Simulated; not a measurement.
# Simulated STM of Pt(533)

Wanted: filled- and empty-state images of Pt(533).

Main program and level: unnamed code; plane-wave DFT, r2SCAN, built-in PAW, in the first sound run; inputs show where later runs differ.

Report form: the programs' logs are mostly left out.

## (1) The structure

The cell holds 11 atoms: 11 Pt. Its edges and angles: a = 2.772 Å, b = 9.193 Å, c = 22.978 Å, α = 90.0°, β = 90.0°, γ = 98.7°. Vacuum lies along c.

## (2) Relaxing the slab

The structure is relaxed first, because levels and dipoles at a surface follow the positions of the outer atoms.

The input, input.yaml:

```yaml
crystal:
  lattice:
    - [2.77185858, 0.0, 0.0]
    - [-1.38592929, 9.08814613, 0.0]
    - [0.0, 0.0, 22.977943957]
  atoms:
    - { symbol: Pt, position: [0.11627907, 0.23255814, 0.3699199552] }
    - { symbol: Pt, position: [0.48837209, 0.97674419, 0.3959359642] }
    - { symbol: Pt, position: [0.86046512, 0.72093023, 0.4219519731] }
    - { symbol: Pt, position: [0.23255814, 0.46511628, 0.4479679821] }
    - { symbol: Pt, position: [0.60465116, 0.20930233, 0.473983991] }
    - { symbol: Pt, position: [0.97674419, 0.95348837, 0.5] }
    - { symbol: Pt, position: [0.34883721, 0.69767442, 0.526016009] }
    - { symbol: Pt, position: [0.72093023, 0.44186047, 0.5520320179] }
    - { symbol: Pt, position: [0.09302326, 0.18604651, 0.5780480269] }
    - { symbol: Pt, position: [0.46511628, 0.93023256, 0.6040640358] }
    - { symbol: Pt, position: [0.8372093, 0.6744186, 0.6300800448] }
kpoints:
  mp_grid: { grid: [10, 3, 1] }
hamiltonian:
  xc: r2scan
scf:
  occupations: { method: fermi_dirac, width: 0.1 }
  convergence: { dr2_threshold: 1.0e-08 }
efield:
  axis: 3
  dipole_correction: true
  ramp_position: 0.97
  ramp_width: 0.06
relax:
  f_tol: 0.015
  max_steps: 90
  constraints: [{ sites: [0, 1, 2] }]
output:
  write_potential: true
  write_density: true
  volumetric_format: npy
```

On the command line:

```sh
$ dft run input.yaml --threads 4 --pin off --max-ram 12288MiB --backend cpu --events-out ev --progress --plain --runs-dir out
```

It took 11 min on 4 threads of Arm Neoverse V1, shared host; peak memory 3.5 GiB.

Step by step:

```
step  energy less that of the first step (eV)  largest force component (eV/Å)
   1                                   0.0000                          1.2574
   2                                  -0.3205                          0.7198
   3                                  -0.3828                          0.1016
   4                                  -0.3907                          0.1187
   5                                  -0.3930                          0.0327
   6                                  -0.3933                          0.0062
```

The atoms that moved most (Å):

| atom | dx | dy | dz | length |
| --- | --- | --- | --- | --- |
| Pt11 | -0.003 | 0.277 | -0.163 | 0.321 |
| Pt4 | 0.003 | 0.042 | -0.271 | 0.274 |
| Pt8 | -0.006 | 0.090 | 0.250 | 0.266 |
| Pt10 | -0.002 | 0.221 | -0.015 | 0.221 |
| Pt5 | 0.002 | 0.202 | 0.038 | 0.205 |
| Pt9 | -0.004 | 0.158 | 0.088 | 0.181 |
| Pt6 | 0.001 | 0.111 | -0.012 | 0.112 |
| Pt7 | -0.004 | -0.045 | -0.083 | 0.094 |

This step gave:

| Item | Value |
| --- | --- |
| energy at zero smearing | -137898.9416 eV |
| work function, upper face | 5.690 eV |
| dipole along the normal | -0.001311 e·Å |

The relaxation took 6 steps and lowered the energy by 0.39 eV; the largest force on the free atoms ends at 0.0062 eV/Å.

The work function of the upper face is 5.69 eV.

## (3) Band densities for the images

This step: plane-wave DFT, r2SCAN, built-in PAW; Tersoff-Hamann images.

In the Tersoff-Hamann model the current follows the density of the states between the Fermi level and the bias, at the tip's place. That density is a faint tail, so the mesh is dense, empty bands are added and converged tightly, and narrow windows give the spectrum.

The input, input.yaml:

```yaml
crystal:
  lattice:
    - [2.77185858, 0.0, 0.0]
    - [-1.38592929, 9.08814613, 0.0]
    - [0.0, 0.0, 22.977943957]
  atoms:
    - { symbol: Pt, position: [0.11627907, 0.23255814, 0.3699199552] }
    - { symbol: Pt, position: [0.488372095, 0.97674419, 0.3959359642] }
    - { symbol: Pt, position: [0.860465115, 0.72093023, 0.4219519731] }
    - { symbol: Pt, position: [0.2359545118, 0.469756038, 0.4361695167] }
    - { symbol: Pt, position: [0.6166070909, 0.2315072871, 0.4756402259] }
    - { symbol: Pt, position: [0.9831346196, 0.9657252766, 0.4994914385] }
    - { symbol: Pt, position: [0.344813541, 0.6926983747, 0.5224202788] }
    - { symbol: Pt, position: [0.7236955834, 0.4517203812, 0.5629260298] }
    - { symbol: Pt, position: [0.1003146698, 0.2034837614, 0.5818711336] }
    - { symbol: Pt, position: [0.476514243, 0.9545361954, 0.6034257877] }
    - { symbol: Pt, position: [0.85139852, 0.7048567312, 0.6229738295] }
kpoints:
  mp_grid: { grid: [22, 8, 1] }
hamiltonian:
  xc: r2scan
scf:
  occupations: { method: fermi_dirac, width: 0.05 }
  convergence: { dr2_threshold: 1.0e-09 }
  n_extra_bands: 23
efield:
  axis: 3
  dipole_correction: true
  ramp_position: 0.97
  ramp_width: 0.06
output:
  band_densities:
    - { e_range: [-0.05, 0] }
    - { e_range: [-0.4, 0] }
    - { e_range: [-1.2, 0] }
    - { e_range: [0, 0.05] }
    - { e_range: [0, 0.4] }
    - { e_range: [0, 1.2] }
    - { e_range: [-2.0, -1.8] }
    - { e_range: [-1.8, -1.6] }
    - { e_range: [-1.6, -1.4] }
    - { e_range: [-1.4, -1.2] }
    - { e_range: [-1.2, -1.0] }
    - { e_range: [-1.0, -0.8] }
    - { e_range: [-0.8, -0.6] }
    - { e_range: [-0.6, -0.4] }
    - { e_range: [-0.4, -0.2] }
    - { e_range: [-0.2, 0.0] }
    - { e_range: [0.0, 0.2] }
    - { e_range: [0.2, 0.4] }
    - { e_range: [0.4, 0.6] }
    - { e_range: [0.6, 0.8] }
    - { e_range: [0.8, 1.0] }
    - { e_range: [1.0, 1.2] }
    - { e_range: [1.2, 1.4] }
    - { e_range: [1.4, 1.6] }
    - { e_range: [1.6, 1.8] }
    - { e_range: [1.8, 2.0] }
  band_residual_tolerance: 0.0001
  dos: { projected: true, e_range: [-5, 4] }
  write_potential: true
  write_density: true
  volumetric_format: npy
```

Run time: 15 min. Hardware: 4 threads; peak memory 8.5 GiB; 61 min of CPU time.

This step gave:

```
energy at zero smearing   : -137898.8983 eV
work function, upper face : 5.710 eV
dipole along the normal   : -5.63e-4 e·Å
decay constant at -0.05 V : 1.294 Å⁻¹
decay constant at -0.4 V  : 1.361 Å⁻¹
decay constant at -1.2 V  : 1.381 Å⁻¹
decay constant at +0.05 V : 1.294 Å⁻¹
decay constant at +0.4 V  : 1.285 Å⁻¹
decay constant at +1.2 V  : 1.217 Å⁻¹
```

Tip height over the top atom over a1 and a2. Constant current at the density 4.717e-07 e/Å^3, sample bias +0.05 V.

Ten even steps from '_' (3.03 Å) to '@' (4.38 Å):
```
************************************************
################################################
%%%%%%%%%%%%%%%%%%%%%%%%%%%%%%%%%%%%%%%%%%%%%%%%
@@@@@@@@@@@@@@@@@@@@@@@@@@@@@@@@@@@@@@@@@@@@@@@@
@@@@@@@@@@@@@@@@@@@@@@@@@@@@@@@@@@@@@@@@@@@@@@@@
@@@@@@@@@@@@@@@@@@@@@@@@@@@@@@@@@@@@@@@@@@@@@@@@
@@@@@@@@@@@@@@@@@@@@@@@@@@@@@@@@@@@@@@@@@@@@@@@@
@@@@@@@@@@@@@@@@@@@@@@@@@@@@@@@@@@@@@@@@@@@@@@@@
@@@@@@@@@@@@@@@@@@@@@@@@@@@@@@@@@@@@@@@@@@@@@@@@
%%%%%%%%%%%%%%%%%%%%%%%%%%%%%%%%%%%%%%%%%%%%%%%%
################################################
++++++++++++++++++++++++++++++++++++++++++++++++
------------------------------------------------
................................................
________________________________________________
________________________________________________
________________________________________________
________________________________________________
................................................
................................................
::::::::::::::::::::::::::::::::::::::::::::::::
------------------------------------------------
================================================
++++++++++++++++++++++++++++++++++++++++++++++++
```
Columns: a1 from 0 to 0.958; rows upwards: a2 from 0 to 0.958.

Tip height over the top atom over a1 and a2. Constant current at the density 1.431e-04 e/Å^3, sample bias +0.4 V.

Values in Å, 12 rows by 16 columns, each cell a mean:
```
2.45 2.46 2.46 2.46 2.47 2.47 2.48 2.48 2.48 2.48 2.48 2.47 2.47 2.46 2.46 2.45
2.70 2.70 2.68 2.67 2.65 2.64 2.63 2.63 2.64 2.65 2.67 2.68 2.69 2.70 2.71 2.71
2.89 2.88 2.86 2.84 2.82 2.81 2.80 2.80 2.82 2.84 2.86 2.88 2.90 2.90 2.91 2.90
2.91 2.89 2.87 2.85 2.84 2.83 2.83 2.84 2.86 2.88 2.90 2.92 2.93 2.93 2.93 2.92
2.71 2.69 2.67 2.66 2.65 2.65 2.66 2.67 2.69 2.70 2.72 2.73 2.74 2.74 2.73 2.73
2.26 2.25 2.24 2.23 2.22 2.23 2.24 2.25 2.26 2.27 2.28 2.29 2.29 2.29 2.28 2.27
1.72 1.72 1.72 1.72 1.72 1.72 1.72 1.72 1.72 1.73 1.73 1.73 1.73 1.73 1.73 1.73
1.66 1.67 1.67 1.67 1.67 1.66 1.64 1.63 1.61 1.59 1.58 1.58 1.59 1.60 1.62 1.64
1.85 1.86 1.87 1.86 1.85 1.84 1.81 1.79 1.76 1.75 1.74 1.74 1.76 1.78 1.81 1.83
1.93 1.94 1.94 1.93 1.92 1.91 1.89 1.87 1.86 1.85 1.85 1.86 1.87 1.89 1.91 1.92
1.98 1.98 1.99 2.00 2.01 2.02 2.04 2.04 2.05 2.05 2.04 2.04 2.02 2.01 2.00 1.99
2.22 2.22 2.24 2.26 2.28 2.30 2.31 2.32 2.32 2.32 2.31 2.30 2.28 2.26 2.24 2.23
```
Columns: a1 from 0 to 0.958; rows upwards: a2 from 0 to 0.958.

Tip height over the top atom over a1 and a2. Constant current at the density 3.074e-06 e/Å^3, sample bias +0.4 V.

Ten even steps from '0' (3.36 Å) to '9' (4.33 Å):
```
666666666666666666666666
777777777777777777777777
888888888888888888888888
999998888888888999999999
999999999999999999999999
999999999999999999999999
999999999999999999999999
999999999999999999999999
988888888888888999999999
877777777777778888888888
666666666666666666666666
555555555555555555555555
333333333333333333333333
111111111111111111111111
000000000000000000000000
000000000000000000000000
000000000000000000000000
000000000000000000000000
000000000000000000000000
111111111111111111111111
222222222222222222222222
333333333333333333333333
444444444444444444444444
555555555555555555555555
```
Columns: a1 from 0 to 0.958; rows upwards: a2 from 0 to 0.958.

Tip height over the top atom over a1 and a2. Constant current at the density 8.493e-06 e/Å^3, sample bias -1.2 V.

Values in Å, 12 rows by 16 columns, each cell a mean:
```
4.05 4.05 4.05 4.05 4.06 4.06 4.06 4.06 4.06 4.06 4.06 4.06 4.05 4.05 4.05 4.05
4.20 4.20 4.20 4.19 4.19 4.19 4.19 4.19 4.19 4.19 4.19 4.20 4.20 4.20 4.20 4.20
4.30 4.29 4.29 4.29 4.28 4.28 4.28 4.28 4.28 4.29 4.29 4.29 4.30 4.30 4.30 4.30
4.30 4.30 4.29 4.29 4.28 4.28 4.28 4.28 4.29 4.29 4.30 4.30 4.31 4.31 4.31 4.30
4.18 4.18 4.17 4.17 4.17 4.17 4.17 4.17 4.18 4.18 4.19 4.19 4.19 4.20 4.19 4.19
3.93 3.92 3.91 3.91 3.91 3.91 3.92 3.92 3.93 3.93 3.94 3.94 3.94 3.94 3.94 3.93
3.52 3.51 3.51 3.50 3.50 3.51 3.51 3.52 3.53 3.53 3.54 3.54 3.54 3.54 3.53 3.52
3.18 3.18 3.18 3.18 3.18 3.18 3.18 3.18 3.17 3.17 3.17 3.17 3.17 3.18 3.18 3.18
3.25 3.25 3.25 3.25 3.24 3.24 3.23 3.22 3.21 3.21 3.21 3.21 3.21 3.22 3.23 3.24
3.44 3.44 3.44 3.44 3.44 3.44 3.43 3.43 3.43 3.43 3.43 3.43 3.43 3.43 3.44 3.44
3.67 3.67 3.67 3.67 3.67 3.68 3.68 3.68 3.69 3.69 3.68 3.68 3.68 3.67 3.67 3.67
3.88 3.88 3.88 3.88 3.89 3.89 3.90 3.90 3.90 3.90 3.90 3.89 3.89 3.88 3.88 3.88
```
Columns: a1 from 0 to 0.958; rows upwards: a2 from 0 to 0.958.

Density over a1 and a2. Constant height 4 Å over the top atom, sample bias -1.2 V.

Ten even steps from '0' (0.10 × 1e-5 e/Å³) to '9' (2.15 × 1e-5 e/Å³):
```
333333333333333333333333
444444444444444444444444
666655555555555555666666
777777777777777777777777
888888888888888888888888
999999988888999999999999
999999999999999999999999
988888888888888899999999
777777777777777777777777
555555555555555555555555
333333333333333333333333
222222222222222222222222
111111111111111111111111
000000000000000000000000
000000000000000000000000
000000000000000000000000
000000000000000000000000
000000000000000000000000
000000000000000000000000
000000000000000000000000
000001111111111111111110
111111111111111111111111
222222222222222222222222
222222233333333333222222
```
Columns: a1 from 0 to 0.958; rows upwards: a2 from 0 to 0.958.

Local density of states 4 A over the top atom against energy, zero at the Fermi level; values in e/(Å³ eV):

```
energy (eV)  mean over the cell  over Pt (atom 11)
      -1.90              2.5e-6             4.2e-6
      -1.70              2.6e-6             5.5e-6
      -1.50              3.0e-6             6.8e-6
      -1.30              2.7e-6             5.7e-6
      -1.10              3.3e-6             7.5e-6
      -0.90              5.6e-6             1.3e-5
      -0.70              8.2e-6             1.9e-5
      -0.50              5.8e-6             1.4e-5
      -0.30              8.5e-6             1.9e-5
      -0.10              1.1e-5             3.1e-5
      -0.03              1.5e-5             3.7e-5
       0.03              9.4e-6             2.5e-5
       0.10              5.9e-6             1.5e-5
       0.30              9.5e-6             2.1e-5
       0.50              6.3e-6             1.3e-5
       0.70              8.8e-6             1.7e-5
       0.90              1.3e-5             2.9e-5
       1.10              1.4e-5             2.9e-5
       1.30              1.9e-5             4.3e-5
       1.50              1.6e-5             3.4e-5
       1.70              2.5e-5             5.3e-5
       1.90              4.1e-5             8.0e-5
```

States from 0 to 0.4 eV. The planar mean of the window's density by height over the top atom:

```csv
height over the top atom (Å),planar mean of the window's density (e/Å³)
1.50,0.00166
1.75,9.2e-4
2.00,5.0e-4
2.25,2.7e-4
2.50,1.4e-4
2.75,7.6e-5
3.00,4.0e-5
3.25,2.1e-5
3.50,1.1e-5
3.75,5.9e-6
4.00,3.1e-6
4.25,1.6e-6
4.50,8.5e-7
4.75,4.5e-7
5.00,2.4e-7
5.25,1.2e-7
5.50,6.6e-8
5.75,3.5e-8
6.00,1.9e-8
6.25,9.9e-9
6.50,5.3e-9
6.75,2.9e-9
7.00,1.5e-9
```

Projected DOS per atom over height of the atomic layer and energy from the Fermi level. Layers: Pt Pt Pt2 Pt Pt Pt Pt2 Pt2 from below.

Values in states/eV, 22 rows by 8 columns, each cell a mean:
```
0.15 0.15 0.16 0.15 0.16 0.16 0.16 0.15
0.20 0.23 0.18 0.19 0.23 0.20 0.18 0.20
0.22 0.19 0.18 0.20 0.20 0.20 0.18 0.20
0.22 0.20 0.18 0.22 0.26 0.21 0.18 0.20
0.25 0.26 0.22 0.27 0.26 0.26 0.23 0.24
0.28 0.25 0.23 0.27 0.24 0.26 0.24 0.25
0.30 0.26 0.25 0.27 0.23 0.26 0.25 0.27
0.34 0.28 0.29 0.26 0.21 0.26 0.32 0.32
0.77 0.69 0.78 0.63 0.55 0.62 0.80 0.74
1.40 1.44 1.32 1.57 1.71 1.65 1.14 1.39
2.34 2.07 1.65 1.79 2.15 1.56 1.86 1.87
2.13 1.71 1.49 1.55 1.40 1.36 1.74 1.70
1.78 1.58 1.48 1.30 1.38 1.30 1.61 1.66
2.01 1.94 1.60 1.22 1.34 1.16 1.64 1.85
2.40 1.97 1.80 1.35 1.32 1.51 1.82 2.27
1.61 1.31 1.34 0.95 0.76 0.89 1.40 1.38
2.02 1.87 1.70 1.52 1.51 1.19 1.85 1.81
1.78 1.93 1.90 1.36 1.30 1.27 1.74 1.77
1.53 1.42 1.76 1.30 1.58 1.31 1.72 1.34
1.62 1.76 1.75 1.46 1.79 1.37 1.72 1.58
1.14 1.23 1.32 1.33 1.29 1.27 1.17 1.48
0.86 0.91 1.20 1.62 1.17 1.67 1.12 0.99
```
Columns: height of the atomic layer (Å) from 8.5 to 14.1 (not evenly spaced); rows upwards: energy from the Fermi level (eV) from -4.97 to 3.92.

Band density in the ca plane at fractional y = 0.705, with atoms of Pt within 0.2 Å of it.

Ten steps, logarithmic in the rise over the least value, from '0' (0.00 × 1e-2 Å⁻³) to '9' (3.73 × 1e-2 Å⁻³), each cell a mean:
```
00000000000012468899731222127999975310000000
00000000000012468999722333227999875310000000
00000000000001358888525767525888764310000000
00000000000001245555338999842555553210000000
00000000000000122222148999852122333210000000
00000000000000123332148999842233443210000000
00000000000001246666337989733566654210000000
00000000000002368888625666525888864310000000
```
Columns run along c (16.0 Å, from fractional 0.14 to 0.84 of the cell), rows up along a (2.8 Å). Atoms in or near the plane, at fractional coordinates: Pt at (0.42, 0.86), Pt at (0.52, 0.34), Pt at (0.62, 0.85).

(Continued in part 2 of 2.)

[Logs are printed without paths, hosts, clocks, repeated set-up lines and the standing remarks that a program may print on its own settings, such as how far it seeks lower states.]

[Hosts, paths, dates, database ids (printed as entryN), source tags and the programs' standing remarks are cut or masked in the printed files.]
